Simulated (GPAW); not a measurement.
## ZrS2 (1T monolayer): G0W0 on several meshes in GPAW

Wanted: mesh dependence and cost of G0W0 for ZrS2 (1T monolayer).

Calculated with GPAW 26.7.0; LDA and many-body steps on it, plane waves.

### Step 1. The structure

The cell holds 3 atoms: 1 Zr and 2 S. Its edges and angles: a = 3.596 Å, b = 3.596 Å, c = 14.300 Å, α = 90.0°, β = 90.0°, γ = 120.0°. Vacuum lies along c.

As a file:

```cif
data_structure
_symmetry_space_group_name_H-M 'P 1'
_symmetry_Int_Tables_number 1
_cell_length_a 3.5958
_cell_length_b 3.5958
_cell_length_c 14.3000
_cell_angle_alpha 90.000
_cell_angle_beta 90.000
_cell_angle_gamma 120.000
_cell_volume 160.12
loop_
_atom_site_label
_atom_site_type_symbol
_atom_site_fract_x
_atom_site_fract_y
_atom_site_fract_z
_atom_site_occupancy
Zr1 Zr 0.00000 0.00000 0.50000 1
S2 S 0.33333 0.66667 0.60070 1
S3 S 0.66667 0.33333 0.39930 1
```

The structure was relaxed with LDA. The runs that relaxed it are not among those shown.

### Step 2. Empty states on the mesh, 9×9×1 mesh, 270 bands

This step: GPAW 26.7.0; DFT, LDA, plane waves, PAW.

The sums over transitions need many empty states on a uniform mesh; this step solves for them.

Input file run.py:

```python
import json
import numpy as np
from gpaw.mpi import world
from gpaw import GPAW

calc = GPAW('gs.gpw').fixed_density(kpts={'size': (9, 9, 1), 'gamma': True},
    parallel={'domain': 1, 'band': 1},
    txt='nscf.txt')
calc.diagonalize_full_hamiltonian(nbands=270)
calc.write('full.gpw', mode='all')
res = {}
kpts = calc.get_ibz_k_points()
res['kpts'] = kpts
res['eigenvalues'] = [calc.get_eigenvalues(kpt=k) for k in range(len(kpts))]
res['n_electrons'] = calc.get_number_of_electrons()

if world.rank == 0:
    with open('result.json', 'w') as f:
        json.dump(res, f, default=lambda x: x.tolist())
```

Started as:

```sh
$ mpirun -n 4 gpaw python run.py
```

Numbers of over 12 decimals in the logs are rounded to 6 here.

The program printed:

```text
Diagonalizing LCAO Hamiltonian
Converting LCAO to pw mode
convergence criteria:
- Maximum integral of absolute [eigenst]ate change: 4e-08 eV^2 / valence electron
maximum number of iterations: 100

SCF iterations
|iter     |     time |      energy | eigst |  dens |
|iter:   1|  |             | +0.89 |       |
|iter:   2|  |             | -0.72 |       |
|iter:   3|  |             | -1.44 |       |
[...]
|iter:  11|  |             | -6.59 |       |
|iter:  12|  |             | -7.39 |       |
|iter:  13|  |             | -7.83c|       |
SCF steps: 13
  __  _  _
 | _ |_)|_||  |
 |__||  | ||/\| - 26.7.0

Input parameters:
  mode=PW(ecut=450.000000),
  convergence={'density': 1e-06, 'bands': -3},
  gpts=array([18, 18, 70]),
  kpts=MonkhorstPack(size=(9, 9, 1), gamma=True),
  maxiter=100,
  nbands=19,
  occupations=Occupations(name='fermi-dirac', width=0.001, fixmagmom=False),
  parallel={'domain': 1, 'band': 1},
  xc=XC(name='LDA')
Matrix size: 3469x3469
# Writing to full.gpw (mode='all')
  [... matrices ...]

timing:  # [seconds]
  Total: 110.611  # ━━━━━━━━━━━━━━━━━━━━━━━━━━━━━━━━━━━━━━━━━━━━━━━━━━━━━━━━━
```

Wall time 1.9 min (4 MPI ranks of Arm Neoverse V1, shared host); peak memory 4.6 GiB.

Numbers from this step:

- gap: 0.9734 eV
- k of the valence top: 0, 0, 0
- k of the conduction bottom: 0.4444, 0, 0
- least direct gap: 1.562 eV
- k points computed: 12
- lowest point of the top converged band, above the valence top: 76.0701 eV

On this mesh the gap is 0.973 eV.

### Step 3. 9×9×1

Now the one-shot GW correction: screening in the RPA, then the self-energy of the levels asked for.

This step: G0W0 on LDA, plane waves, PAW.

Input file run.py:

```python
import json
import numpy as np
from gpaw.mpi import world
from gpaw.response.g0w0 import G0W0

gw = G0W0('full.gpw',
    filename='gw',
    kpts=[0, 9],
    bands=(10, 14),
    ecut=48,
    nbands=120,
    truncation='2D',
    integrate_gamma='sphere',
    q0_correction=True,
    frequencies={'type': 'nonlinear', 'domega0': 0.15, 'omega2': 15.0},
    eta=0.1,
    nblocksmax=True)
gw.calculate()
res = {mode: {k: v for k, v in r.items() if k != 'sigma_eskwn'}
       for mode, r in gw.all_results.items()}

if world.rank == 0:
    with open('result.json', 'w') as f:
        json.dump(res, f, default=lambda x: x.tolist())
```

Started as:

```sh
$ mpirun -n 4 gpaw python run.py
```

The program printed:

```text
Using integrator: PointIntegrator
NonLinearFrequencyDescriptor(from 0.000 to 95.411 eV, 176 points)
Nonperiodic BCs:  [False False  True]
Using integrator: PointIntegrator
NonLinearFrequencyDescriptor(from 0.000 to 95.411 eV, 176 points)
Nonperiodic BCs:  [False False  True]
Applying analytical 2D correction to W:
    Evaluating Gamma point contribution to W on a 17x17x1 grid
  ___  _ _ _
 |   || | | |
 | | || | | |
 |__ ||_____|
 |___|

BZ k-points: Symmetries present (total): 12

  [... matrices ...]
81 k-points: 9 x 9 x 1 Monkhorst-Pack grid
12 k-points in the irreducible part of the Brillouin zone
       k-points in crystal coordinates                weights
   0:     0.00000000    0.00000000    0.00000000          1/81
   1:     0.11111111    0.00000000    0.00000000          6/81
   2:     0.22222222   -0.11111111    0.00000000          6/81
   3:     0.22222222    0.00000000    0.00000000          6/81
   4:     0.33333333   -0.11111111    0.00000000         12/81
   5:     0.33333333    0.00000000    0.00000000          6/81
   6:     0.33333333    0.33333333    0.00000000          2/81
   7:     0.44444444   -0.22222222    0.00000000          6/81
   8:     0.44444444   -0.11111111    0.00000000         12/81
   9:     0.44444444    0.00000000    0.00000000          6/81
          ...
  11:     0.44444444    0.44444444    0.00000000          6/81

Distributing spins, k-points and bands (1 x 2 x 4) over 1 process
Number of blocks: 4

Quasi particle states:
k-points (IBZ indices): [0, 9]
Band range: (10, 14)
  [... matrices ...]
Computational parameters:
Plane wave cut-off: 48 eV
Number of bands: 120
Coulomb cutoff: 2D
Broadening: 0.1 eV

fxc modes: GW
Kernel: RPA
Using full-frequency real axis integration
Summing all q:

Calculating screened Coulomb potential
2D Coulomb truncation
NonLinearFrequencyDescriptor(from 0.000 to 95.411 eV, 176 points)
Removing empty qpoint cache files...

Calculating chi0 body with:
    Ground state adapter containing:
    Number of spins: 1
    Number of kpoints: 81
    Number of irreducible kpoints: 12
    Number of completely occupied states: 12
    Number of partially occupied states: 12
    Occupied states memory: 4.15283203125 M / cpu

    Linear response parametrization:
    q_c: [0.0, 0.0, 0.0]
    Number of frequency points: 176
    Planewave cutoff: 48.0
    Number of bands: 120
    Number of planewaves: 113
    Broadening (eta): 0.1
    comm.size: 4
    kncomm.size: 1
    blockcomm.size: 4

    Memory estimate of potentially large arrays:
        chi0_wGG: 8.572937 M / cpu
Integrating chi0 body.

Symmetries of q_c:
    Direct symmetries (Uq -> q): 12
    Indirect symmetries (TUq -> q): 0
In total 12 allowed symmetries.

  [... matrices ...]
12 groups of equivalent kpoints. 85.185185% reduction.

Integral kind: spectral function
Integrating chi0 head and wings.

Symmetries of q_c:
    Direct symmetries (Uq -> q): 12
    Indirect symmetries (TUq -> q): 0
In total 12 allowed symmetries.

  [... matrices ...]
12 groups of equivalent kpoints. 85.185185% reduction.

Integral kind: spectral function wings

Calculating chi0 body with:
    Ground state adapter containing:
    Number of spins: 1
    Number of kpoints: 81
    Number of irreducible kpoints: 12
    Number of completely occupied states: 12
    Number of partially occupied states: 12
[... the further q-points ...]

Results:
f:      Occupation numbers
eps:     KS-eigenvalues [eV]
vxc:     KS vxc [eV]
exx:     Exact exchange [eV]
sigma:   Self-energies [eV]
dsigma:  Self-energy derivatives
Z:       Renormalization factors
qp:      QP-energies [eV]

k-point 0 (0): (0.000, 0.000, 0.000)                GW
band       f     eps     vxc     exx   sigma  dsigma       Z      qp
                                                                   GW
  10   1.000  -1.698 -16.191 -18.053   1.714  -0.364   0.733  -1.807
  11   1.000  -1.698 -16.191 -18.053   1.714  -0.364   0.733  -1.806
  12   0.000  -0.136 -16.321 -10.642  -3.592  -0.369   0.731   1.389
  13   0.000  -0.136 -16.321 -10.642  -3.592  -0.369   0.731   1.389

k-point 1 (9): (0.444, 0.000, 0.000)                GW
band       f     eps     vxc     exx   sigma  dsigma       Z      qp
                                                                   GW
  10   1.000  -2.953 -14.939 -17.701   2.347  -0.428   0.700  -3.244
  11   1.000  -2.669 -15.727 -18.199   2.156  -0.388   0.720  -2.896
  12   0.000  -0.724 -15.082 -10.309  -3.008  -0.362   0.734   0.572
  13   0.000   1.736 -18.284 -11.212  -4.628  -0.444   0.692   3.428
```

It took 2.3 min on 4 MPI ranks; peak memory 1.9 GiB; 9.1 min of CPU time.

This step gave:

```
G0W0 gap on the points computed              : 2.379 eV
least direct G0W0 gap on the computed points : 3.196 eV
Z at the valence top                         : 0.7329
Z at the conduction bottom                   : 0.7343
starting gap on the mesh                     : 0.9734 eV
k of the valence top                         : 0, 0, 0
k of the conduction bottom                   : 0.4444, 0, 0
```

The gap on the mesh goes from 0.97 eV to 2.38 eV, a correction of +1.41 eV.

### Step 4. Empty states on the mesh, 6×6×1 mesh, 130 bands

This step: DFT, LDA, plane waves, PAW.

Input file run.py:

```python
import json
import numpy as np
from gpaw.mpi import world
from gpaw import GPAW

calc = GPAW('gs.gpw').fixed_density(kpts={'size': (6, 6, 1), 'gamma': True},
    nbands=151,
    convergence={'bands': 130},
    txt='nscf.txt')
calc.write('full.gpw', mode='all')
res = {}
kpts = calc.get_ibz_k_points()
res['kpts'] = kpts
res['eigenvalues'] = [calc.get_eigenvalues(kpt=k) for k in range(len(kpts))]
res['n_electrons'] = calc.get_number_of_electrons()

if world.rank == 0:
    with open('result.json', 'w') as f:
        json.dump(res, f, default=lambda x: x.tolist())
```

Started as:

```sh
$ mpirun -n 4 gpaw python run.py
```

The program printed:

```text
Diagonalizing LCAO Hamiltonian
Converting LCAO to pw mode
convergence criteria:
- Maximum integral of absolute [eigenst]ate change: 4e-08 eV^2 / valence electron
maximum number of iterations: 100

SCF iterations
|iter     |     time |      energy | eigst |  dens |
|iter:   1|  |             | +4.15 |       |
|iter:   2|  |             | +2.90 |       |
|iter:   3|  |             | +1.77 |       |
[...]
|iter:  14|  |             | -6.87 |       |
|iter:  15|  |             | -7.38 |       |
|iter:  16|  |             | -7.87c|       |
SCF steps: 16
  __  _  _
 | _ |_)|_||  |
 |__||  | ||/\| - 26.7.0

Input parameters:
  mode=PW(ecut=450.000000),
  convergence={'bands': 130},
  gpts=array([18, 18, 70]),
  kpts=MonkhorstPack(size=(6, 6, 1), gamma=True),
  maxiter=100,
  nbands=151,
  occupations=Occupations(name='fermi-dirac', width=0.001, fixmagmom=False),
  parallel={},
  xc=XC(name='LDA')
# Writing to full.gpw (mode='all')
  [... matrices ...]

timing:  # [seconds]
  Total: 0.046  # ━━━━━━━━━━━━━━━━━━━━━━━━━━━━━━━━━━━━━━━━━━━━━━━━━━━━━━━━━━━
```

Wall time 34 s (4 MPI ranks); peak memory 0.89 GiB.

Numbers from this step:

```yaml
gap: 0.9490 eV
k_of_the_valence_top: 0, 0, 0
k_of_the_conduction_bottom: 0.5, 0.5, 0
least_direct_gap: 1.562 eV
k_points_computed: 7
lowest_point_of_the_top_converged_band_above_the_valence_top: 45.40 eV
```

On this mesh the gap is 0.949 eV.

### Step 5. 6×6×1

This step: G0W0 on LDA, plane waves, PAW.

Input file run.py:

```python
import json
import numpy as np
from gpaw.mpi import world
from gpaw.response.g0w0 import G0W0

gw = G0W0('full.gpw',
    filename='gw',
    kpts=[0, 6],
    bands=(10, 14),
    ecut=48,
    nbands=120,
    truncation='2D',
    integrate_gamma='sphere',
    q0_correction=True,
    frequencies={'type': 'nonlinear', 'domega0': 0.15, 'omega2': 15.0},
    eta=0.1,
    nblocksmax=True)
gw.calculate()
res = {mode: {k: v for k, v in r.items() if k != 'sigma_eskwn'}
       for mode, r in gw.all_results.items()}

if world.rank == 0:
    with open('result.json', 'w') as f:
        json.dump(res, f, default=lambda x: x.tolist())
```

Started as:

```sh
$ mpirun -n 4 gpaw python run.py
```

The program printed:

```text
Using integrator: PointIntegrator
NonLinearFrequencyDescriptor(from 0.000 to 95.411 eV, 176 points)
Nonperiodic BCs:  [False False  True]
Using integrator: PointIntegrator
NonLinearFrequencyDescriptor(from 0.000 to 95.411 eV, 176 points)
Nonperiodic BCs:  [False False  True]
Applying analytical 2D correction to W:
    Evaluating Gamma point contribution to W on a 25x25x1 grid
  ___  _ _ _
 |   || | | |
 | | || | | |
 |__ ||_____|
 |___|

BZ k-points: Symmetries present (total): 12

  [... matrices ...]
36 k-points: 6 x 6 x 1 Monkhorst-Pack grid + [1/12,1/12,0.000000]
7 k-points in the irreducible part of the Brillouin zone
       k-points in crystal coordinates                weights
   0:     0.00000000    0.00000000    0.00000000          1/36
   1:     0.16666667    0.00000000    0.00000000          6/36
   2:     0.33333333   -0.16666667    0.00000000          6/36
   3:     0.33333333    0.00000000    0.00000000          6/36
   4:     0.33333333    0.33333333    0.00000000          2/36
   5:     0.50000000    0.33333333    0.00000000         12/36
   6:     0.50000000    0.50000000    0.00000000          3/36

Distributing spins, k-points and bands (1 x 2 x 4) over 1 process
Number of blocks: 4

Quasi particle states:
k-points (IBZ indices): [0, 6]
Band range: (10, 14)
  [... matrices ...]
Computational parameters:
Plane wave cut-off: 48 eV
Number of bands: 120
Coulomb cutoff: 2D
Broadening: 0.1 eV

fxc modes: GW
Kernel: RPA
Using full-frequency real axis integration
Summing all q:

Calculating screened Coulomb potential
2D Coulomb truncation
NonLinearFrequencyDescriptor(from 0.000 to 95.411 eV, 176 points)
Removing empty qpoint cache files...

Calculating chi0 body with:
    Ground state adapter containing:
    Number of spins: 1
    Number of kpoints: 36
[...]
q_c: [1.3877787807814457e-17, 1.3877787807814457e-17, 0.0]
    Number of frequency points: 176
    Planewave cutoff: 48.0
    Number of bands: 120
    Number of planewaves: 113
    Broadening (eta): 0.1
    comm.size: 4
    kncomm.size: 1
    blockcomm.size: 4

    Memory estimate of potentially large arrays:
        chi0_wGG: 8.572937 M / cpu
Integrating chi0 body.

Symmetries of q_c:
    Direct symmetries (Uq -> q): 12
    Indirect symmetries (TUq -> q): 0
In total 12 allowed symmetries.

  [... matrices ...]
7 groups of equivalent kpoints. 80.555556% reduction.

Integral kind: spectral function
Integrating chi0 head and wings.

Symmetries of q_c:
    Direct symmetries (Uq -> q): 12
    Indirect symmetries (TUq -> q): 0
In total 12 allowed symmetries.

  [... matrices ...]
7 groups of equivalent kpoints. 80.555556% reduction.

Integral kind: spectral function wings

Calculating chi0 body with:
    Ground state adapter containing:
    Number of spins: 1
    Number of kpoints: 36
    Number of irreducible kpoints: 7
    Number of completely occupied states: 12
    Number of partially occupied states: 12
[... the further q-points ...]

Results:
f:      Occupation numbers
eps:     KS-eigenvalues [eV]
vxc:     KS vxc [eV]
exx:     Exact exchange [eV]
sigma:   Self-energies [eV]
dsigma:  Self-energy derivatives
Z:       Renormalization factors
qp:      QP-energies [eV]

k-point 0 (0): (0.000, 0.000, 0.000)                GW
band       f     eps     vxc     exx   sigma  dsigma       Z      qp
                                                                   GW
  10   1.000  -1.698 -16.191 -18.133   1.770  -0.372   0.729  -1.823
  11   1.000  -1.698 -16.191 -18.133   1.770  -0.372   0.729  -1.823
  12   0.000  -0.136 -16.321 -10.578  -3.636  -0.377   0.726   1.396
[...]
k-point 1 (6): (0.500, 0.500, 0.000)                GW
band       f     eps     vxc     exx   sigma  dsigma       Z      qp
                                                                   GW
[...]
12   0.000  -0.749 -15.087 -10.290  -3.011  -0.377   0.726   0.549
  13   0.000   1.773 -18.404 -11.265  -4.648  -0.453   0.688   3.487
```

The job ended after 42 s (4 MPI ranks; peak memory 1.3 GiB; 2.8 min of CPU time).

This step gave:

- G0W0 gap on the points computed: 2.372 eV
- least direct G0W0 gap on the computed points: 3.218 eV
- Z at the valence top: 0.7287
- Z at the conduction bottom: 0.7265
- starting gap on the mesh: 0.9490 eV
- k of the valence top: 0, 0, 0
- k of the conduction bottom: 0.5, 0.5, 0

Against G0W0 in GPAW (9×9×1 mesh, 120 bands, screening to 48 eV, full frequency, Hilbert transform), the gap moves by −0.006 eV.

### Step 6. The runs together

Times are wall times on 4 MPI ranks of Arm Neoverse V1, shared host, good to a factor of about two.

| run | mesh | bands | screening cutoff (eV) | DFT gap (eV) | gap on the mesh (eV) | direct (eV) | time |
| --- | --- | --- | --- | --- | --- | --- | --- |
| 9×9×1 | 9×9×1 | 120 | 48 | 0.973 | 2.379 | 3.196 | 2.3 min |
| 6×6×1 | 6×6×1 | 120 | 48 | 0.949 | 2.372 | 3.218 | 42 s |

### Step 7. Results

```yaml
9x9x1: 2.379 eV
6x6x1: 2.372 eV
known_limits: not at the basis limit; no spin-orbit coupling
```

What this shows: 6×6×1: −0.006 eV against 9×9×1, −0.024 eV of it in the start. Bands and cutoff are finite, so the gap is not at the basis limit. The miss can reach some tenths of an eV and take either sign; the mesh is an error of its own. These stock PAW sets were not made for GW. In the G0W0 runs levels were corrected at 2 k points alone, so a gap called «on the mesh» is the least over those, and an edge elsewhere would be missed. The many-body steps are scalar-relativistic: spin-orbit coupling is not in them.

[Paths, hosts, dates, memory and timing lines, banners, echoed tables and standing remarks are left out of the program output.]

[Logs are printed without paths, hosts, clocks, repeated set-up lines and the standing remarks that a program may print on its own settings, such as how far it seeks lower states.]

[Runs of the session that timed out or met a known fault of the program may be left out.]

[Hosts, paths, dates, database ids (printed as entryN), source tags and the programs' standing remarks are cut or masked in the printed files.]
